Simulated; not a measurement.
## Structural relaxation of random alloy of the polar orthorhombic (Pca2_1) HfO2-TiO2 line, x = 0.1875 (96 atoms)

How does random alloy of the polar orthorhombic (Pca2_1) HfO2-TiO2 line, x = 0.1875 (96 atoms) relax, and what do bonds, charges and levels look like afterwards?

Main program and level: unnamed code; Kohn-Sham DFT, PBE, PAW (set soft_2), plane waves.

## (1) The starting structure

The cell holds 96 atoms: 26 Hf, 6 Ti and 64 O. Cell: a = 10.441 Å, b = 10.005 Å, c = 10.065 Å, α = 90.0°, β = 90.0°, γ = 90.0°. It derives from HfO2 (polar orthorhombic (Pca2_1) HfO2-TiO2) and TiO2, repeated 2×2×2. Polar orthorhombic (Pca2_1) HfO2-TiO2: 96 atoms, 6 of 32 Hf sites given to Ti at random, cell and internal coordinates interpolated linearly between the end members (Vegard's rule); not relaxed, displaced by a Gaussian of 0.02 Å. Lattice constants are starting values near those of PBE.

What the set-up can't give: The host structure and its lattice constant were typed by rule, without a check against the phase diagram. No spin–orbit coupling is included, so levels derived from the heavy atoms are approximate.

## (2) Single point at the start

A single point comes first, to see the forces before anything moves.

The input, input.yaml:

```yaml
crystal:
  lattice:
    - [10.44092, 0.0, 0.0]
    - [0.0, 10.00506, 0.0]
    - [0.0, 0.0, 10.0645]
  atoms:
    - { symbol: Hf, position: [0.01861, 0.13128, 0.12895] }
    - { symbol: Hf, position: [0.48244, 0.36923, 0.37543] }
    - { symbol: Ti, position: [0.26884, 0.36598, 0.13063] }
    - { symbol: Hf, position: [0.23402, 0.13542, 0.37591] }
    - { symbol: O, position: [0.17938, 0.03023, 0.05525] }
    - { symbol: O, position: [0.31789, 0.46866, 0.30126] }
    - { symbol: O, position: [0.43008, 0.47017, 0.05081] }
    - { symbol: O, position: [0.07219, 0.0328, 0.304] }
    - { symbol: O, position: [0.36523, 0.23063, 0.00426] }
    - { symbol: O, position: [0.13471, 0.26746, 0.25555] }
    - { symbol: O, position: [0.11218, 0.26721, 0.00313] }
    - { symbol: O, position: [0.38488, 0.23066, 0.25447] }
    - { symbol: Hf, position: [0.01336, 0.13297, 0.6333] }
    - { symbol: Ti, position: [0.48592, 0.36712, 0.87824] }
    - { symbol: Hf, position: [0.26407, 0.37088, 0.6301] }
    - { symbol: Hf, position: [0.23328, 0.13288, 0.88417] }
    - { symbol: O, position: [0.18023, 0.03223, 0.5536] }
    - { symbol: O, position: [0.31933, 0.46672, 0.80231] }
    - { symbol: O, position: [0.4296, 0.47017, 0.55467] }
    - { symbol: O, position: [0.07178, 0.03157, 0.80476] }
    - { symbol: O, position: [0.36205, 0.2345, 0.50552] }
    - { symbol: O, position: [0.13593, 0.26898, 0.75435] }
    - { symbol: O, position: [0.11567, 0.27104, 0.50884] }
    - { symbol: O, position: [0.38382, 0.22911, 0.7535] }
    - { symbol: Hf, position: [0.01581, 0.63425, 0.13063] }
    - { symbol: Hf, position: [0.48063, 0.86689, 0.38165] }
    - { symbol: Ti, position: [0.26594, 0.86902, 0.12956] }
    - { symbol: Hf, position: [0.23412, 0.63287, 0.38081] }
    - { symbol: O, position: [0.18038, 0.53124, 0.05167] }
    - { symbol: O, position: [0.32072, 0.96924, 0.30524] }
    - { symbol: O, position: [0.4323, 0.96937, 0.05225] }
    - { symbol: O, position: [0.06878, 0.53185, 0.30315] }
    - { symbol: O, position: [0.36284, 0.73209, 0.00327] }
    - { symbol: O, position: [0.13784, 0.76711, 0.25693] }
    - { symbol: O, position: [0.11427, 0.76919, 0.00232] }
    - { symbol: O, position: [0.38682, 0.73348, 0.2526] }
    - { symbol: Hf, position: [0.01499, 0.63257, 0.62727] }
    - { symbol: Hf, position: [0.4851, 0.86919, 0.87829] }
    - { symbol: Hf, position: [0.26617, 0.86488, 0.62992] }
    - { symbol: Ti, position: [0.2314, 0.63474, 0.88081] }
    - { symbol: O, position: [0.17995, 0.52945, 0.55553] }
    - { symbol: O, position: [0.32377, 0.96529, 0.80546] }
    - { symbol: O, position: [0.43312, 0.96968, 0.55062] }
    - { symbol: O, position: [0.07165, 0.53064, 0.8018] }
    - { symbol: O, position: [0.36114, 0.7331, 0.50608] }
    - { symbol: O, position: [0.13531, 0.76904, 0.75223] }
    - { symbol: O, position: [0.11504, 0.76809, 0.50413] }
    - { symbol: O, position: [0.38631, 0.73374, 0.75599] }
    - { symbol: Hf, position: [0.51651, 0.13278, 0.13015] }
    - { symbol: Hf, position: [0.98568, 0.36796, 0.38136] }
    - { symbol: Hf, position: [0.76491, 0.36263, 0.13206] }
    - { symbol: Ti, position: [0.73869, 0.13338, 0.3798] }
    - { symbol: O, position: [0.67974, 0.03076, 0.05303] }
    - { symbol: O, position: [0.81785, 0.46797, 0.30102] }
    - { symbol: O, position: [0.93048, 0.46841, 0.05398] }
    - { symbol: O, position: [0.56967, 0.03297, 0.30342] }
    - { symbol: O, position: [0.8677, 0.22821, 0.00321] }
    - { symbol: O, position: [0.63823, 0.27305, 0.25401] }
    - { symbol: O, position: [0.61358, 0.26755, 0.00715] }
    - { symbol: O, position: [0.88595, 0.23336, 0.25386] }
    - { symbol: Ti, position: [0.51306, 0.13313, 0.631] }
    - { symbol: Hf, position: [0.98698, 0.36728, 0.87877] }
    - { symbol: Hf, position: [0.76658, 0.36798, 0.63056] }
    - { symbol: Hf, position: [0.73436, 0.13482, 0.88073] }
    - { symbol: O, position: [0.68365, 0.03322, 0.55431] }
    - { symbol: O, position: [0.81688, 0.4702, 0.80384] }
    - { symbol: O, position: [0.93155, 0.47109, 0.5522] }
    - { symbol: O, position: [0.57158, 0.02988, 0.80688] }
    - { symbol: O, position: [0.86095, 0.22848, 0.50122] }
    - { symbol: O, position: [0.63479, 0.26576, 0.75839] }
    - { symbol: O, position: [0.61287, 0.26532, 0.50671] }
    - { symbol: O, position: [0.88538, 0.22953, 0.75624] }
    - { symbol: Hf, position: [0.51669, 0.63163, 0.1328] }
    - { symbol: Hf, position: [0.98475, 0.87073, 0.381] }
    - { symbol: Hf, position: [0.76849, 0.86772, 0.12758] }
    - { symbol: Hf, position: [0.73919, 0.63141, 0.3796] }
    - { symbol: O, position: [0.67866, 0.53059, 0.05348] }
    - { symbol: O, position: [0.82039, 0.97032, 0.30656] }
    [... 12 atom lines left out ...]
    - { symbol: O, position: [0.9316, 0.97209, 0.55451] }
    - { symbol: O, position: [0.5717, 0.52925, 0.80128] }
    - { symbol: O, position: [0.86074, 0.73446, 0.50399] }
    - { symbol: O, position: [0.63918, 0.76644, 0.75363] }
    - { symbol: O, position: [0.61368, 0.76984, 0.50462] }
    - { symbol: O, position: [0.8869, 0.73203, 0.75485] }
kpoints:
  mp_grid: { grid: [2, 2, 2] }
hamiltonian:
  xc: pbe
scf:
  occupations: { method: fermi_dirac, width: 0.025 }
output:
  forces: true
```

Launch:

```
$ dft run input.yaml --threads 6 --pin off --max-ram 76800MiB --backend cuda --events-out ev --progress --plain --runs-dir out
```

Numbers of over 12 decimals in the logs are rounded to 6 here.

Log:

```text
Engine: dft, x86_64-unknown-linux-gnu
Pseudopotentials: kind: paw
Pseudopotential: Hf, paw, valence charge 26, recommended cutoff 420 eV (normal), Hf.paw
Pseudopotential: Ti, paw, valence charge 12, recommended cutoff 420 eV (normal), Ti.paw
Pseudopotential: O, paw, valence charge 6, recommended cutoff 420 eV (normal), O.paw
[... 5 lines on functional and potentials left out ...]
concurrent solve slots: 4 of 6 are kept, ahead of what memory takes: no pass of the eigensolver takes more rounds on 4
device memory: the entry about to start is reckoned to put 17.7 GiB on a device that reports 70.3 GiB free
GPU FFT provider: cuFFT
GPU libraries: cuBLAS 13.8.2, cuFFT 12.4.0, cuSOLVER 12.3.4
Crystal: 96 atoms, lattice volume = 1051.358 Å³
Basis set: ecut = 420 eV, 20563 PW (Γ), exchange–correlation on 144×144×144 points (8 copies of the dense FFT grid, shifted against one another)
Bands: 662, of which v1, the nominal top of the filled ones, is band 566 counted from 1 (565 counted from 0)
Symmetry: 1 space group operations
Space group: P1 (ITA 1), of the structure as read, at distance tolerance 1.0e-4 Å
k-points: 8
[... 7 lines on functional and potentials left out ...]
Initial density: superposition of atomic densities (neutral atoms: chi_scale 0, normalization atom), corrected by the library's trained network
Initial wavefunctions: pseudopotential atomic-orbital guess
GPU buffer pool allocated for 373248 grid points (all kernels)
GPU transforms: local potential and band sums: pruned to the plane-wave sphere, on 72×72×72
Functional: x = pbe(κ = 0.804, μ = 0.219515), c = pbe(β = 0.066725)
SCF iter   1: F=—  HF=-460227.249987 eV  |F-HF|=—  |Δ(HF+E_count)|=         —  Δρ=5.43e-3  dr2=5.69e-1  ethr=1.77e-3  ⟨swp⟩=4.9  Hψ=15715  notcnv=0  defer=508
preconditioner: auto → Resta (q_TF=auto, 2.762 Å⁻¹)  ε∞=5.9  [insulator: Δε(μ)=2.256 eV  Ē_g=16.929 eV  σ=0.025 eV  W_gap=1.00  n_scr=372 (ndim 8)  ℏωp=37.4 eV  f_vac=0.038  D(μ)=0.00/eV (n_scr^D=0)  ε∞_Penn≈5.9]
SCF iter   2: F=—  HF=-460227.171794 eV  |F-HF|=—  |Δ(HF+E_count)|=   7.82e-2  Δρ=2.85e-3  dr2=8.29e-2  ethr=5.02e-5  ⟨swp⟩=3.0  Hψ=10539  notcnv=0  defer=688
SCF iter   3: F=—  HF=-460227.170291 eV  |F-HF|=—  |Δ(HF+E_count)|=   1.50e-3  Δρ=1.56e-3  dr2=3.52e-2  ethr=7.32e-6  ⟨swp⟩=3.5  Hψ=9050  notcnv=0  defer=640
automatic band count: iteration 3 solves 656 bands in place of 662: the levels show a gap, and the empty bands left out lie too high to hold charge; the band table lists the bands solved (type scf.n_extra_bands for more)
SCF iter   4: F=—  HF=-460227.163813 eV  |F-HF|=—  |Δ(HF+E_count)|=   6.48e-3  Δρ=8.44e-4  dr2=1.02e-2  ethr=3.11e-6  ⟨swp⟩=3.1  Hψ=8976  notcnv=0  defer=640
SCF iter   5: F=—  HF=-460227.159705 eV  |F-HF|=—  |Δ(HF+E_count)|=   4.11e-3  Δρ=2.94e-4  dr2=8.45e-4  ethr=9.01e-7  ⟨swp⟩=2.4  Hψ=9010  notcnv=0  defer=640
SCF iter   6: F=—  HF=-460227.159578 eV  |F-HF|=—  |Δ(HF+E_count)|=   1.27e-4  Δρ=1.46e-4  dr2=2.20e-4  ethr=7.46e-8  ⟨swp⟩=2.0  Hψ=8880  notcnv=0  defer=640
SCF iter   7: F=—  HF=-460227.159575 eV  |F-HF|=—  |Δ(HF+E_count)|=   3.33e-6  Δρ=7.77e-5  dr2=6.99e-5  ethr=1.94e-8  ⟨swp⟩=2.0  Hψ=8904  notcnv=0  defer=640
SCF iter   8: F=—  HF=-460227.167894 eV  |F-HF|=—  |Δ(HF+E_count)|=   8.32e-3  Δρ=2.76e-5  dr2=7.34e-6  ethr=6.18e-9  ⟨swp⟩=2.0  Hψ=9544  notcnv=0  defer=640
SCF iter   9: F=—  HF=-460227.167897 eV  |F-HF|=—  |Δ(HF+E_count)|=   3.15e-6  Δρ=1.39e-5  dr2=1.92e-6  ethr=6.48e-10  ⟨swp⟩=2.0  Hψ=9104  notcnv=0  defer=640
SCF iter  10: F=—  HF=-460227.167898 eV  |F-HF|=—  |Δ(HF+E_count)|=   8.22e-7  Δρ=5.47e-6  dr2=3.52e-7  ethr=1.70e-10  ⟨swp⟩=2.0  Hψ=9112  notcnv=0  defer=640
SCF iter  11: F=—  HF=-460227.167898 eV  |F-HF|=—  |Δ(HF+E_count)|=   8.84e-8  Δρ=4.01e-6  dr2=1.90e-7  ethr=8.83e-12  ⟨swp⟩=4.0  Hψ=17527  notcnv=0
SCF iter  12: F=-460227.167898 eV  HF=-460227.167898 eV  |F-HF|=6.46e-9  |Δ(HF+E_count)|=   8.67e-9  Δρ=1.24e-6  dr2=1.78e-8  ethr=8.83e-12  ⟨swp⟩=2.0  Hψ=14392  notcnv=0
SCF 1 converged in 12 iterations: F = -460227.167898 eV  dr2 = 1.78e-8
  greatest PAW one-centre occupation: 0.999 electrons in one spin orbital (limit 2), on the Ti atom at site 51 (counted from 0), in its partial waves of l = 0
SCF converged after 12 iterations
Free energy (F): -460227.167898 eV
Harris-Foulkes:  -460227.167898 eV  (|F-HF|=6.46e-9)
Internal energy: -460227.167898 eV  (E = F + TS)
E sigma→0 (E₀):  -460227.167898 eV
Fermi energy:    15.110300 eV
--- Per-component energies (eV) ---
  E_band       = -503.499680
  E_kinetic    = 23833.565842
  E_local      = -169378.151550  (includes V_loc(G=0)·N_el)
  E_nonlocal   = -29218.758819
  E_hartree    = 77111.766716
  E_xc         = -13128.849067
  E_vxc        = -13707.874463  (∫ρ·V_xc dr)
  E_paw        = -196504.119200  (= ΣΔE_a)
  E_vpaw       = 33744.036350  (= ΣTr[D̂ρ^β])
  E_aug_tail   = 0.159052  (compensation charges beyond the density's cutoff)
  E_ewald      = -152942.780872
  E_smearing   = -0.000000  (= −TS)
  E_closure    = 0.000000  (closes the sum)
  Σ components = -460227.167898   (vs F -460227.167898, Δ=0.00e0)
--- Forces (eV/Å), atoms counted from 1 ---
  atom   1  Hf    -0.90118703     0.67801094     0.16521632
  atom   2  Hf     0.33108257    -1.24877571     1.38651264
  atom   3  Ti     0.38830842     0.90651248    -0.73209516
  atom   4  Hf     0.45536990    -0.06324759     1.23779852
  atom   5  O      0.99348062    -1.51032501     0.90478641
  atom   6  O     -0.29549752    -0.76752626    -1.02760114
  atom   7  O     -0.70589889    -1.76077756    -0.35197632
  atom   8  O     -0.43399816    -0.15268494    -0.07382021
  atom   9  O     -0.26227471     1.26887610     0.69896102
  atom  10  O      0.72341650     0.99574796    -1.10580547
  atom  11  O      0.94705645    -0.02476975     0.77096329
  atom  12  O     -0.54286175     0.56154206    -0.54966404
  atom  13  Hf     0.91280480     0.13663095    -0.78301452
  atom  14  Ti    -0.39085706     0.56401104    -0.17028137
[...]
atom  95  O     -0.24568827    -0.16881943     0.28167857
  atom  96  O      0.07145864    -0.04290965    -0.01928221
  max |Σ_I F_I| component: 2.42e-5 eV/Å
```

It took 4.5 s on 1 × NVIDIA H100 80GB HBM3 with 6 threads of AMD EPYC 7R13 (Zen 3), shared host; peak memory 1.4 GiB.

Reading the cycles: dr2 is the Hartree energy of the density residual (eV), the measure of convergence; HF is the Harris–Foulkes estimate of the energy, which meets the free energy F at convergence.

That memory is the host's; the program planned up to 17.7 GiB on the GPU.

The run gave:

```
free energy            : -460227.1679 eV
free energy per atom   : -4794.0330 eV/atom
SCF cycles             : 12
r.m.s. force component : 0.6563 eV/Å
longest force          : 2.231 eV/Å
Fermi energy           : 15.11 eV
```

The r.m.s. force component of 0.66 eV/Å sets the starting point.

Neighbours are counted within 2.82 Å (O-Hf), 2.68 Å (O-Ti).

Length of the force by element and coordination:

| element | coordination | atoms | mean length of the force (eV/Å) | spread | least | most |
| --- | --- | --- | --- | --- | --- | --- |
| Hf | all | 26 | 1.11 | 0.472 | 0.190 | 1.91 |
| O | all | 64 | 0.982 | 0.547 | 0.0856 | 2.23 |
| O | 3 | 32 | 1.07 | 0.611 | 0.253 | 2.23 |
| O | 4 | 32 | 0.889 | 0.457 | 0.0856 | 1.95 |
| Ti | all | 6 | 0.889 | 0.286 | 0.478 | 1.29 |

(Continued in part 2 of 4.)

[Logs are printed without paths, hosts, clocks, repeated set-up lines and the standing remarks that a program may print on its own settings, such as how far it seeks lower states.]

[Hosts, paths, dates, database ids (printed as entryN), source tags and the programs' standing remarks are cut or masked in the printed files.]
